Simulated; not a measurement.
Records of electronic-structure calculations.

```
! title: Lattice dynamics of TiC (model cell, started as CsCl type)
! method: DFT PBEsol, scalar-relativistic, plane waves, PAW
! program: unnamed code
! settings of one run: cutoff 420 eV, 16×16×16 k-mesh, 4×4×4 q-mesh, Methfessel-Paxton occupations, smearing width 0.15 eV
! cost: 5 runs, 3.7 min in all on 4 threads of Arm Neoverse V1, shared host (the runs of this entry)
! notes: The structure was built from a prototype and need not be the compound’s stable phase. The program’s warnings: vibrations at or below zero. With no gap, or one that is small against the smearing, the frequencies hang on the k mesh and the smearing, most of all near Kohn anomalies. The starting cell was built on a prototype and not taken from a measurement, so the phase need not exist. These are harmonic frequencies at zero temperature: anharmonic shifts, linewidths and thermal expansion are left out.
! space group after relaxation (within 0.01 Å): Pm-3m
! volume per atom: 9.64 Å³
! electronic character: no gap on this mesh
! highest optical mode at the zone centre (no LO-TO term): 251 cm⁻¹
! lowest optical zone-centre mode: 251 cm⁻¹
! lowest mode on the q mesh (acoustic modes at Γ apart): -357 cm⁻¹
! highest frequency on the path or at a solved wavevector: 419 cm⁻¹
! imaginary modes on the 4×4×4 q mesh: yes
CELL_PARAMETERS angstrom
2.68182 0.00000 0.00000
0.00000 2.68182 0.00000
0.00000 0.00000 2.68182
ATOMIC_POSITIONS crystal
Ti 0.00000 0.00000 0.00000
C 0.50000 0.50000 0.50000
```

[Logs are printed without paths, hosts, clocks, repeated set-up lines and the standing remarks that a program may print on its own settings, such as how far it seeks lower states.]

[Hosts, paths, dates, database ids (printed as entryN), source tags and the programs' standing remarks are cut or masked in the printed files.]
